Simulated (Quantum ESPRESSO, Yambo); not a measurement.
# MgSe (honeycomb monolayer): G0W0 with and without spin-orbit coupling, part 2 of 2

Aim: spinor G0W0 for MgSe (honeycomb monolayer) beside the scalar-relativistic result.

Quantum ESPRESSO 7.5 and Yambo 5.3.0; PBE and many-body steps on it, plane waves. Known limits of the many-body steps: not at the basis limit; exchange with frozen shells missing; no spin-orbit coupling in some runs.

So far. Step 4 (Scalar-relativistic): The gap on the mesh goes from 2.69 eV to 5.74 eV, a correction of +3.05 eV. Step 5 (Empty states on the mesh, 6×6×1 mesh, 130 bands): On this mesh the gap is 2.690 eV.

**6. Conversion and set-up**

This step: Yambo 5.3.0; conversion and set-up on PBE with spin-orbit coupling, plane waves, norm-conserving pseudopotentials.

Started as:

```bash
> (cd o/x.save; p2y > p2y.log; mv SAVE ../..); yambo > setup.log
```

Output:

```text
 Yambo, version 5.3.0

 [02] CORE Variables Setup
 =========================

  [02.01] Unit cells
  ==================

  Cell kind             :  HCP
  Atoms in the cell     :  Mg  Se
  number of Mg atoms    :  1
  number of Se atoms    :  1

  List of atomic masses
  Mass of Mg    :  24.30500
  Mass of Se    :  78.97100

  List of atomic coordinates    : [cc]
  Mg1       : -0.47060E-09   4.7067       13.228      order 1
  Se1       :   4.07611   2.35334  13.22808  order 2

  Alat factors          :   8.15223   7.06003  26.45617 [a.u.]
[...]
BZ  Q-points                                      :   36

 K/Q-points units:
 rlu = crystal or reduced units; cc = cartesian coordinates; iku = interal k-units

 Q [1]          [rlu]:  0.000000  0.000000  0.000000
 Q [2]          [rlu]: -0.18413E-19  0.16667       0.0000
 Q [3]          [rlu]: -0.36826E-19  0.33333       0.0000
 Q [4]          [rlu]:  0.55239E-19 -0.50000       0.0000
 Q [5]          [rlu]:  0.166667  0.166667  0.000000
 Q [6]          [rlu]:  0.166667  0.333333  0.000000
 Q [7]          [rlu]:  0.333333  0.333333  0.000000

  [03.01] X indexes
  =================

   [03.01.01] Sigma indexes
   ========================

 [06] Game Over & Game summary
```

**7. With spin-orbit coupling**

This step: G0W0 on PBE with spin-orbit coupling, plane waves, norm-conserving pseudopotentials.

The input, gw3.in:

```
HF_and_locXC
gw0
dyson
ppa
em1d
rim_cut
rim_w
RandQpts= 3000000
RandGvec= 100 RL
CUTGeo= "slab z"
RandGvecW= 9 RL
EXXRLvcs= 78 Ry
VXCRLvcs= 312 Ry
Chimod= "HARTREE"
% BndsRnXp
 1 | 130 |
%
NGsBlkXp= 5.5 Ry
% LongDrXp
 1 | 1 | 0 |
%
% GbndRnge
 1 | 130 |
%
DysSolver= "n"
ExtendOut
PPAPntXp= 27.21138 eV
% QPkrange
 7 | 7 | 23 | 30 |
 1 | 1 | 23 | 30 |
%
```

Started as:

```bash
> OMP_NUM_THREADS=1 mpirun -n 4 yambo -F gw3.in -J gw3 -C gw3 > gw3.log
```

Output:

```text
 Yambo, version 5.3.0

 [02] CORE Variables Setup
 =========================

  [... cell, symmetries and grids as in the set-up ...]

  [02.05] Energies & Occupations
  ==============================

  [X] === General ===
  [X] Electronic Temperature                        :  0.000000  0.000000 [eV K]
  [X] Bosonic    Temperature                        :  0.000000  0.000000 [eV K]
  [X] Finite Temperature mode                       : no
  [X] El. density                                   :  0.11523E+24 [cm-3]
  [X] Fermi Level                                   : -3.277681 [eV]

  [X] === Gaps and Widths ===
  [X] Conduction Band Min                           :  2.690063 [eV]
  [X] Valence Band Max                              :  0.000000 [eV]
  [X] Filled Bands                                  :  26
  [X] Empty Bands                                   :   27  130
  [X] Direct Gap                                    :  3.093596 [eV]
  [X] Direct Gap localized at k                     :  1
  [X] Indirect Gap                                  :  2.690063 [eV]
  [X] Indirect Gap between kpts                     :   7   1
  [X] Last valence band width                       :  0.575377 [eV]
  [X] 1st conduction band width                     :  2.258288 [eV]

 [03] Transferred momenta grid and indexing
 ==========================================

 IBZ Q-points                                      :   7
 BZ  Q-points                                      :   36

 K/Q-points units:
 rlu = crystal or reduced units; cc = cartesian coordinates; iku = interal k-units

 Q [1]          [rlu]:  0.000000  0.000000  0.000000
 Q [2]          [rlu]: -0.18413E-19  0.16667       0.0000
 Q [3]          [rlu]: -0.36826E-19  0.33333       0.0000
[...]
< -Wc [Q = 1] > 0.119570E-1 0.707798E-5 * < -Wc [Q = 2] > 0.003131 0.003015
   < -Wc [Q = 3] > 0.644323E-3 0.632446E-3 * < -Wc [Q = 4] > 0.220892E-3 0.217739E-3
   < -Wc [Q = 5] > 0.928554E-3 0.911164E-3 * < -Wc [Q = 6] > 0.318032E-3 0.314338E-3
   < -Wc [Q = 7] > 0.157113E-3 0.156281E-3

  Comparison between head Wc = W - v averages: < Wc > [au] RIM-W/RIM

   < -Wc [G = 1,G`=0] > 0.119570E-1 0.707798E-5 * < -Wc [G = 2,G`=0] >-0.001043 0.000000
   < -Wc [G = 3,G`=0] >-0.001043 0.000000 * < -Wc [G = 4,G`=0] > 0.640752E-4  0.00000
   < -Wc [G = 5,G`=0] > 0.640752E-4  0.00000 * < -Wc [G = 6,G`=0] >-0.333388E-4  0.00000
   < -Wc [G = 7,G`=0] >-0.333388E-4  0.00000 * < -Wc [G = 8,G`=0] >-0.205695E-5  0.00000
   < -Wc [G = 9,G`=0] >-0.538880E-5  0.00000 * < -Wc [G = 10,G`=0] >-0.202930E-5  0.00000
   < -Wc [G = 11,G`=0] >-0.216431E-5  0.00000 * < -Wc [G = 12,G`=0] >-0.533658E-5  0.00000
   < -Wc [G = 13,G`=0] >-0.214118E-5  0.00000

 [10] G0W0 (W PPA)
 =================

 [  GW  ] Bands range     :    1  130
 [GW/PPA] G damping       :  0.100000 [eV]

 QP @ state[ 1 ] K range:  1  1
 QP @ state[ 1 ] b range:  23  30
 QP @ state[ 2 ] K range:   7   7
 QP @ state[ 2 ] b range:  23  30

  Sc/G bands                                       :    1  130
  Sc/G damping                                     :  0.100000 ev
  Sc bands terminator                              : no
  Sx RL components                                 :  17751

  QP @ state[ 1 ] K range                          :  1  1
  QP @ state[ 1 ] b range                          :  23  30
  QP @ state[ 2 ] K range                          :   7   7
  QP @ state[ 2 ] b range                          :  23  30
  GF energies kind                                 : Perdew, Burke & Ernzerhof(X)+Perdew, Burke & Ernzerhof(C)
  GF WF`s kind                                     : Perdew, Burke & Ernzerhof(X)+Perdew, Burke & Ernzerhof(C)
  Xs energies kind                                 : Perdew, Burke & Ernzerhof(X)+Perdew, Burke & Ernzerhof(C)
  Xs WF`s kind                                     : Perdew, Burke & Ernzerhof(X)+Perdew, Burke & Ernzerhof(C)

 [14] Game Over & Game summary
```

This step gave:

| Property | Result |
| --- | --- |
| G0W0 gap on the points computed | 5.730 eV |
| starting gap on the mesh | 2.690 eV |
| k of the valence top | 0.3333, 0.3333, 0 |
| k of the conduction bottom | 0, 0, 0 |
| least direct G0W0 gap on the computed points | 5.932 eV |
| Z at the valence top | 0.8054 |
| Z at the conduction bottom | 0.8496 |

Against G0W0 in Yambo (6×6×1 mesh, 65 bands, screening to 74.8 eV, Godby-Needs plasmon pole), the gap moves by −0.011 eV.

**8. The runs together**

```
                     run   mesh  bands  screening cutoff (eV)  DFT gap (eV)  gap on the mesh (eV)  direct (eV)
     scalar-relativistic  6×6×1     65                   74.8         2.695                 5.741        6.070
with spin-orbit coupling  6×6×1    130                   74.8         2.690                 5.730        5.932
```

**9. Outcome**

```
scalar-relativistic      : 5.741 eV
with spin-orbit coupling : 5.730 eV
known limits             : not at the basis limit; exchange with frozen shells missing; no spin-orbit coupling in some runs
```

With spin-orbit coupling: −0.011 eV against scalar-relativistic. Bands and cutoff are finite, so the gap is not at the basis limit. The miss can reach some tenths of an eV and take either sign; the mesh is an error of its own. In the G0W0 runs levels were corrected at 2 k points alone, so a gap called «on the mesh» is the least over those, and an edge elsewhere would be missed. The norm-conserving file of at least one element keeps a d shell over frozen s and p shells of the same row. Exchange with those shells is missing from the self-energy, an error of 0.3 to 0.9 eV in cases checked, whose sign depends on which edge lies on those atoms.

[Paths, hosts, dates, memory and timing lines, banners, echoed tables and standing remarks are left out of the program output.]

[Logs are printed without paths, hosts, clocks, repeated set-up lines and the standing remarks that a program may print on its own settings, such as how far it seeks lower states.]

[Runs of the session that timed out or met a known fault of the program may be left out.]

[Hosts, paths, dates, database ids (printed as entryN), source tags and the programs' standing remarks are cut or masked in the printed files.]
